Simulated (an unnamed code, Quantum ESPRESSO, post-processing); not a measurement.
Records of electronic-structure calculations.

```xyz
20
Lattice="2.807 0.000 0.000 0.000 2.807 0.000 0.000 0.000 36.375" Properties=species:S:1:pos:R:3 pbc="T T T" subject="2 layers of MgO(001) between Pt(100) leads: ballistic transmission" method="plane-wave DFT, LDA, GBRV ultrasoft pseudopotentials (and 3 further levels or steps)" program="Quantum ESPRESSO 7.5, the unnamed code and post-processing" settings_of_one_run="cutoff 40 Ry, smearing, Marzari-Vanderbilt smearing, smearing width 0.01 Ry, SCF threshold 1.00e-7 Ry, gbrv-lda-1.5 potentials, 8×8×1 k-mesh, mpi ranks 4, pools 4, omp threads 1, 2 layers" notes="The program’s warnings: large negative density. Points with over 2.5 times the mean carry 67 % of T, so the mean leans on few points, and the mesh was not tested. The geometry is as built, not relaxed, and the leads are short. A semilocal barrier gap is too small, so real barriers mostly pass less. Spin-orbit coupling is left out; depending on the atoms that carry the levels of interest, it can split and shift them by tenths of an eV to an eV or more." conductance_from_t_at_the_fermi_level_a_cell="0.0588 G₀" conductance_per_area="57.8 S/μm²" lead_channels_per_spin="2.00" the_same_conductance_by_dft="0.0594 G₀"
Pt    0.000    0.000    0.000
Pt    1.404    1.404    1.985
Pt    0.000    0.000    3.970
Pt    1.404    1.404    5.955
Pt    0.000    0.000    7.940
Pt    1.404    1.404    9.925
Pt    0.000    0.000   11.910
Pt    1.404    1.404   13.895
O     1.404    1.404   16.095
Mg    0.000    0.000   16.095
O     0.000    0.000   18.295
Mg    1.404    1.404   18.295
Pt    0.000    0.000   20.495
Pt    1.404    1.404   22.480
Pt    0.000    0.000   24.465
Pt    1.404    1.404   26.450
Pt    0.000    0.000   28.435
Pt    1.404    1.404   30.420
Pt    0.000    0.000   32.405
Pt    1.404    1.404   34.390
```

Wall times in the study that this comes from, which may hold more runs than are used here (LDA, MgPt8O, 20 atoms), on shared hosts:

| program | run | k-mesh | cutoff | hardware | wall time |
| --- | --- | --- | --- | --- | --- |
| unnamed code | SCF and transmission | 8×8×1 | 420 eV | 4 threads of Arm Neoverse V2 | 27 s |

Each time is that of one step. Some steps read the files of earlier runs, which need not all be listed here.

[Logs are printed without paths, hosts, clocks, repeated set-up lines and the standing remarks that a program may print on its own settings, such as how far it seeks lower states.]

[Hosts, paths, dates, database ids (printed as entryN), source tags and the programs' standing remarks are cut or masked in the printed files.]

[Maps of the electrostatic potential energy from the unnamed code leave out the sawtooth potential of an applied field or a dipole correction, so their vacuum need not be flat; planar profiles and work functions include it.]
